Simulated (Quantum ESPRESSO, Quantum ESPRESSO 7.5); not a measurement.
# antimonene, 1 layer: a series in the field along the normal

Wanted: a table for antimonene, 1 layer against the field along the normal, and what can be fitted to it.

Calculated with Quantum ESPRESSO 7.5; plane-wave DFT, PBE, PseudoDojo fully relativistic norm-conserving pseudopotentials (geometry by pw.x at PBE-D3(BJ), GBRV ultrasoft).

### 1. The starting structure

The cell holds 2 atoms: 2 Sb. Cell: a = 4.120 Å, b = 4.120 Å, c = 18.650 Å, α = 90.0°, β = 90.0°, γ = 120.0°. It derives from Sb. Vacuum lies along c.

Set-up: Cell and atoms are relaxed without a field with a D3(BJ) correction and then held. Sawtooth field with dipole correction, 17 Å of vacuum in the starting cell, Fermi-Dirac smearing of 0.002 Ry; bands along a path at each field. Spin-orbit coupling with fully relativistic files.

Members -0.1, 0.2 and -0.2 took the same steps and show in the table alone.

### 2. Variable-cell relaxation of the reference

What the set-up leaves free in this member is relaxed.

Input file ref.relax.in:

```
&control
  prefix = 'ref.relax'
  outdir = './out'
  pseudo_dir = './pseudo'
  nstep = 80
  forc_conv_thr = 0.0004
  calculation = 'vc-relax'
  etot_conv_thr = 1e-06
/
&system
  ibrav = 0
  nat = 2
  ntyp = 1
  ecutwfc = 50
  ecutrho = 250
  vdw_corr = 'grimme-d3'
  dftd3_version = 4
  occupations = 'smearing'
  smearing = 'fd'
  degauss = 0.004
/
&electrons
  conv_thr = 1e-09
  mixing_beta = 0.4
  electron_maxstep = 120
  mixing_mode = 'plain'
/
&ions
/
&cell
  cell_dofree = '2Dxy'
  press_conv_thr = 0.3
/
ATOMIC_SPECIES
  Sb  121.7600  sb_pbe_v1.4.uspp.F.UPF
CELL_PARAMETERS angstrom
  4.12000000000000 0.00000000000000 0.00000000000000
  -2.06000000000000 3.56802466359189 0.00000000000000
  0.00000000000000 0.00000000000000 18.65000000000000
ATOMIC_POSITIONS crystal
  Sb  0.666666666700 0.333333333300 0.455764075067
  Sb  0.333333333300 0.666666666700 0.544235924933
K_POINTS automatic
  12 12 1 0 0 0
```

Command:

```sh
$ OMP_NUM_THREADS=1 mpirun -n 4 pw.x -nk 4 -in ref.relax.in > ref.relax.out
```

Output:

```text
Program PWSCF v.7.5 starts
[citation notice left out]

     Parallel version (MPI & OpenMP), running on       4 processor cores
     Number of MPI processes:                 4
     Threads/MPI process:                     1

     MPI processes distributed on     1 nodes
[...]
Current dimensions of program PWSCF are:
     Max number of different atomic species (ntypx) = 10
     Max number of k-points (npk) =  40000
     Max angular momentum in pseudopotentials (lmaxx) =  4
     Message from routine setup:
     using ibrav=0 with symmetry is DISCOURAGED, use correct ibrav instead

     K-points division:     npool     =       4
     Subspace diagonalization in iterative solution of the eigenvalue problem:
     a serial algorithm will be used

     G-vector sticks info
     --------------------
     sticks:   dense  smooth     PW     G-vecs:    dense   smooth      PW
     Sum        1039     847    241               123639    88425   13813

     Using Slab Decomposition

     bravais-lattice index     =            0
     lattice parameter (alat)  =       7.7857  a.u.
     unit-cell volume          =    1850.1226 (a.u.)^3
     number of atoms/cell      =            2
     number of atomic types    =            1
     number of electrons       =        30.00
     number of Kohn-Sham states=           19
     kinetic-energy cutoff     =      50.0000  Ry
     charge density cutoff     =     250.0000  Ry
     scf convergence threshold =      1.0E-09
     mixing beta               =       0.4000
     number of iterations used =            8  plain     mixing
     energy convergence thresh.=      1.0E-06
     force convergence thresh. =      4.0E-04
     press convergence thresh. =      3.0E-01
     Exchange-correlation=  SLA  PW   PBX  PBC
                           (   1   4   3   4   0   0   0)
     nstep                     =           80

     celldm(1)=   7.785672  celldm(2)=   0.000000  celldm(3)=   0.000000
     celldm(4)=   0.000000  celldm(5)=   0.000000  celldm(6)=   0.000000

     crystal axes: (cart. coord. in units of alat)
               a(1) = (   1.000000   0.000000   0.000000 )
               a(2) = (  -0.500000   0.866025   0.000000 )
               a(3) = (   0.000000   0.000000   4.526699 )

     reciprocal axes: (cart. coord. in units 2 pi/alat)
               b(1) = (  1.000000  0.577350 -0.000000 )
               b(2) = (  0.000000  1.154701  0.000000 )
               b(3) = (  0.000000 -0.000000  0.220912 )

     PseudoPot. # 1 for Sb read from file:
     ./pseudo/sb_pbe_v1.4.uspp.F.UPF
     Pseudo is Ultrasoft + core correction, Zval = 15.0
     Generated by new atomic code, or converted to UPF format
     Using radial grid of  891 points,  6 beta functions with:
                l(1) =   0
                l(2) =   0
                l(3) =   1
                l(4) =   1
                l(5) =   2
                l(6) =   2
     Q(r) pseudized with  8 coefficients,  rinner =    1.350   1.350   1.350
                                                       1.350   1.350

     atomic species   valence    mass     pseudopotential
     Sb               15.00   121.76000     Sb( 1.00)

     12 Sym. Ops., with inversion, found

   Cartesian axes

     site n.     atom                  positions (alat units)
         1        Sb     tau(   1) = (   0.5000000   0.2886751   2.0631068  )
         2        Sb     tau(   2) = (  -0.0000000   0.5773503   2.4635922  )

     --------------------------------------------
     DFT-D3 Dispersion Correction (3-body terms):
     --------------------------------------------
       Reference C6 values for interpolation:

         atom   Coordination number   C6
         Sb         0.000           985.88
         Sb         0.975           946.94
         Sb         1.952           896.11
         Sb         2.932           834.76

       Values used:

         atom   Coordination number  R0_AB[au]  C6      C8
         Sb         3.105            3.794    835.09  89615.96
         Sb         3.105            3.794    835.09  89615.96

         Molecular C6 ( Ry / a.u.^6 ) =      3340.35

     number of k points=    19  Fermi-Dirac smearing, width (Ry)=  0.0040
                       cart. coord. in units 2pi/alat
        k(    1) = (   0.0000000   0.0000000   0.0000000), wk =   0.0138889
        k(    2) = (   0.0000000   0.0962250   0.0000000), wk =   0.0833333
        k(    3) = (   0.0000000   0.1924501   0.0000000), wk =   0.0833333
        k(    4) = (   0.0000000   0.2886751   0.0000000), wk =   0.0833333
        k(    5) = (   0.0000000   0.3849002   0.0000000), wk =   0.0833333
        k(    6) = (   0.0000000   0.4811252   0.0000000), wk =   0.0833333
        k(    7) = (   0.0000000  -0.5773503   0.0000000), wk =   0.0416667
        k(    8) = (   0.0833333   0.1443376   0.0000000), wk =   0.0833333
        k(    9) = (   0.0833333   0.2405626   0.0000000), wk =   0.1666667
        k(   10) = (   0.0833333   0.3367877   0.0000000), wk =   0.1666667
[...]
k(   19) = (   0.3333333   0.5773503   0.0000000), wk =   0.0277778

     Dense  grid:   123639 G-vectors     FFT dimensions: (  40,  40, 180)

     Smooth grid:    88425 G-vectors     FFT dimensions: (  36,  36, 160)

     Estimated max dynamical RAM per process >     194.24 MB

     Estimated total dynamical RAM >     686.42 MB

     Check: negative core charge=   -0.000003

     Initial potential from superposition of free atoms

     starting charge      28.0000, renormalised to      30.0000

     negative rho (up, down):  2.800E-04 0.000E+00
     Starting wfcs are   18 randomized atomic wfcs +    1 random wfcs

     total cpu time spent up to now is        3.0 secs

     per-process dynamical memory:    91.4 Mb

     Self-consistent Calculation

     iteration #  1     ecut=    50.00 Ry     beta= 0.40
     Davidson diagonalization with overlap
     ethr =  1.00E-02,  avg # of iterations =  8.4

     negative rho (up, down):  6.537E-06 0.000E+00

     total cpu time spent up to now is        5.0 secs

     total energy              =    -369.62658782 Ry
     estimated scf accuracy    <       2.26151167 Ry

     iteration #  2     ecut=    50.00 Ry     beta= 0.40
[...]
negative rho (up, down):  2.264E-06 0.000E+00

[...]
total energy              =    -369.90471218 Ry
     estimated scf accuracy    <       0.12221352 Ry

     iteration #  3     ecut=    50.00 Ry     beta= 0.40
[...]
negative rho (up, down):  2.093E-05 0.000E+00

[...]
-0.00000000  -0.00000000  -0.00000793           -0.00       -0.00       -1.17

     Energy error            =      1.0E-04 Ry
     Gradient error          =      3.3E-03 Ry/Bohr
     Cell gradient error     =      3.2E+00 kbar

     number of scf cycles    =   2
     number of bfgs steps    =   1

     enthalpy           old  =    -369.9265082875 Ry
     enthalpy           new  =    -369.9266112372 Ry

     CASE: enthalpy          _new < enthalpy          _old

     new trust radius        =       0.0061485623 bohr
     new conv_thr            =            8.2E-11 Ry

     new unit-cell volume =   1845.19459 a.u.^3 (   273.42963 Ang^3 )
     density =      1.47890 g/cm^3

CELL_PARAMETERS (angstrom)
   4.114509337  -0.000000000   0.000000000
  -2.057254668   3.563269610   0.000000000
   0.000000000   0.000000000  18.650000000

ATOMIC_POSITIONS (crystal)
Sb               0.6666666667        0.3333333333        0.4560494723
Sb               0.3333333333        0.6666666667        0.5439505277

[...]
NEW-OLD atomic charge density approx. for the potential
     New effective cutoffs (rho, wfc):  250.51   50.13

     Check: negative core charge=   -0.000003

     negative rho (up, down):  7.339E-05 0.000E+00

     total cpu time spent up to now is       33.6 secs

     per-process dynamical memory:    98.1 Mb

     Self-consistent Calculation

     iteration #  1     ecut=    50.00 Ry     beta= 0.40
     Davidson diagonalization with overlap
     ethr =  1.00E-06,  avg # of iterations =  4.0

     Threshold (ethr) on eigenvalues was too large:
     Diagonalizing with lowered threshold

     Davidson diagonalization with overlap
     ethr =  2.51E-09,  avg # of iterations =  3.9

     negative rho (up, down):  7.389E-05 0.000E+00

     total cpu time spent up to now is       37.8 secs

     total energy              =    -369.92668643 Ry
     estimated scf accuracy    <       0.00000080 Ry

[...]
iteration #  5     ecut=    50.00 Ry     beta= 0.40
[...]
negative rho (up, down):  7.529E-05 0.000E+00

[...]
End of self-consistent calculation

[...]
the Fermi energy is    -1.0419 ev

!    total energy              =    -369.92668649 Ry
     estimated scf accuracy    <          3.8E-11 Ry
     smearing contrib. (-TS)   =      -0.00000005 Ry
     internal energy E=F+TS    =    -369.92668645 Ry

     The total energy is F=E-TS. E is the sum of the following terms:
     one-electron contribution =   -1031.63446520 Ry
     hartree contribution      =     520.38646776 Ry
     xc contribution           =     -88.01535766 Ry
     ewald contribution        =     229.37066342 Ry
     DFT-D3 Dispersion         =      -0.03399476 Ry

     convergence has been achieved in   5 iterations

     negative rho (up, down):  7.529E-05 0.000E+00

     Forces acting on atoms (cartesian axes, Ry/au):

     atom    1 type  1   force =     0.00000000    0.00000000    0.00131097
     atom    2 type  1   force =     0.00000000    0.00000000   -0.00131097

     Total force =     0.001854     Total SCF correction =     0.000000

     Computing stress (Cartesian axis) and pressure

     negative rho (up, down):  7.529E-05 0.000E+00
          total   stress  (Ry/bohr**3)                   (kbar)     P=       -2.14
  -0.00001952   0.00000000   0.00000000           -2.87        0.00        0.00
   0.00000000  -0.00001952   0.00000000            0.00       -2.87        0.00
   0.00000000   0.00000000  -0.00000459            0.00        0.00       -0.67

     Energy error            =      7.5E-05 Ry
     Gradient error          =      1.3E-03 Ry/Bohr
     Cell gradient error     =      2.9E+00 kbar

     number of scf cycles    =   3
     number of bfgs steps    =   2

     enthalpy           old  =    -369.9266112372 Ry
     enthalpy           new  =    -369.9266864909 Ry

     CASE: enthalpy          _new < enthalpy          _old

     new trust radius        =       0.0092228435 bohr
     new conv_thr            =            3.3E-11 Ry

     new unit-cell volume =   1841.23498 a.u.^3 (   272.84287 Ang^3 )
     density =      1.48208 g/cm^3

CELL_PARAMETERS (angstrom)
   4.110092292  -0.000000000   0.000000000
  -2.055046146   3.559444337   0.000000000
   0.000000000   0.000000000  18.650000000

ATOMIC_POSITIONS (crystal)
Sb               0.6666666667        0.3333333333        0.4561746686
Sb               0.3333333333        0.6666666667        0.5438253314

[...]
NEW-OLD atomic charge density approx. for the potential
     New effective cutoffs (rho, wfc):  250.97   50.23

     Check: negative core charge=   -0.000003

     negative rho (up, down):  7.508E-05 0.000E+00

     total cpu time spent up to now is       45.6 secs

     per-process dynamical memory:    98.1 Mb

[...]
!    total energy              =    -369.92676014 Ry
[...]
Total force =     0.001229     Total SCF correction =     0.000011
[...]
number of bfgs steps    =   3
[...]
new trust radius        =       0.0138342653 bohr
[...]
!    total energy              =    -369.92682978 Ry
[...]
Total force =     0.004381     Total SCF correction =     0.000039
[...]
number of bfgs steps    =   4
[...]
new trust radius        =       0.0207513979 bohr
[...]
!    total energy              =    -369.92690164 Ry
[...]
Total force =     0.007170     Total SCF correction =     0.000045
[...]
number of bfgs steps    =   5
[...]
new trust radius        =       0.0258476027 bohr
[...]
!    total energy              =    -369.92698195 Ry
[...]
Total force =     0.007989     Total SCF correction =     0.000039
[...]
number of bfgs steps    =   6
[...]
new trust radius        =       0.0284323630 bohr
[...]
!    total energy              =    -369.92706768 Ry
[...]
Total force =     0.005979     Total SCF correction =     0.000037
[...]
number of bfgs steps    =   7
[...]
new trust radius        =       0.0131103106 bohr
[...]
!    total energy              =    -369.92711005 Ry
[...]
Total force =     0.002045     Total SCF correction =     0.000009
[...]
number of bfgs steps    =   8
[...]
new trust radius        =       0.0031498247 bohr
[...]
!    total energy              =    -369.92711651 Ry
[...]
Total force =     0.000243     Total SCF correction =     0.000006
[...]
number of bfgs steps    =   9
[...]
new trust radius        =       0.0024715728 bohr
[...]
!    total energy              =    -369.92711682 Ry
[...]
Total force =     0.000012     Total SCF correction =     0.000003
[...]
Self-consistent Calculation

     iteration #  1     ecut=    50.00 Ry     beta= 0.40
     Davidson diagonalization with overlap
     c_bands:  1 eigenvalues not converged
     c_bands:  1 eigenvalues not converged
     c_bands:  1 eigenvalues not converged
     ethr =  1.00E-06,  avg # of iterations = 19.8

     negative rho (up, down):  4.181E-06 0.000E+00

     total cpu time spent up to now is      154.0 secs

     total energy              =    -369.58981188 Ry
     estimated scf accuracy    <       2.31873977 Ry

[...]
iteration #  7     ecut=    50.00 Ry     beta= 0.40
[...]
[key lines of the parts left out:]
total energy              =    -369.92701362 Ry
the Fermi energy is    -0.8918 ev
```

Run time: 2.9 min. Hardware: 4 MPI ranks of Intel Xeon 6975P-C (Granite Rapids), shared host; peak memory 0.87 GiB; 12 min of CPU time.

The steps of the relaxation:

```
step  energy less that of the first step (eV)  largest force (eV/Å)  volume (Å³)
   1                                   0.0000                0.1437       274.16
   2                                  -0.0014                0.0847       273.82
   3                                  -0.0024                0.0337       273.43
   4                                  -0.0034                0.0223       272.84
   5                                  -0.0044                0.0796       271.96
   6                                  -0.0054                0.1304       270.65
   7                                  -0.0064                0.1452       269.01
   8                                  -0.0076                0.1087       267.22
   9                                  -0.0082                0.0372       266.40
  10                                  -0.0083                0.0044       266.60
  11                                  -0.0083                0.0002       266.75
  12                                  -0.0069                0.0016       266.75
```

```
cell as run  before  after  change
      a (Å)   4.120  4.064  -1.4 %
      b (Å)   4.120  4.064  -1.4 %
```

Final coordinates:

```cif
data_structure
_symmetry_space_group_name_H-M 'P 1'
_symmetry_Int_Tables_number 1
_cell_length_a 4.0639
_cell_length_b 4.0639
_cell_length_c 18.6500
_cell_angle_alpha 90.000
_cell_angle_beta 90.000
_cell_angle_gamma 120.000
_cell_volume 266.75
loop_
_atom_site_label
_atom_site_type_symbol
_atom_site_fract_x
_atom_site_fract_y
_atom_site_fract_z
_atom_site_occupancy
Sb1 Sb 0.66667 0.33333 0.45566 1
Sb2 Sb 0.33333 0.66667 0.54434 1
```

 The last row is no step: it is a fresh SCF in the final cell with a new plane-wave basis, +1 meV from the row before.

This step gave:

```
free energy  : -5033.1134 eV
Fermi energy : -0.8917 eV
```

(Part 1 of 4 ends here.)

[Logs are printed without paths, hosts, clocks, repeated set-up lines and the standing remarks that a program may print on its own settings, such as how far it seeks lower states.]

[Hosts, paths, dates, database ids (printed as entryN), source tags and the programs' standing remarks are cut or masked in the printed files.]

[Maps of the electrostatic potential energy from the unnamed code leave out the sawtooth potential of an applied field or a dipole correction, so their vacuum need not be flat; planar profiles and work functions include it.]
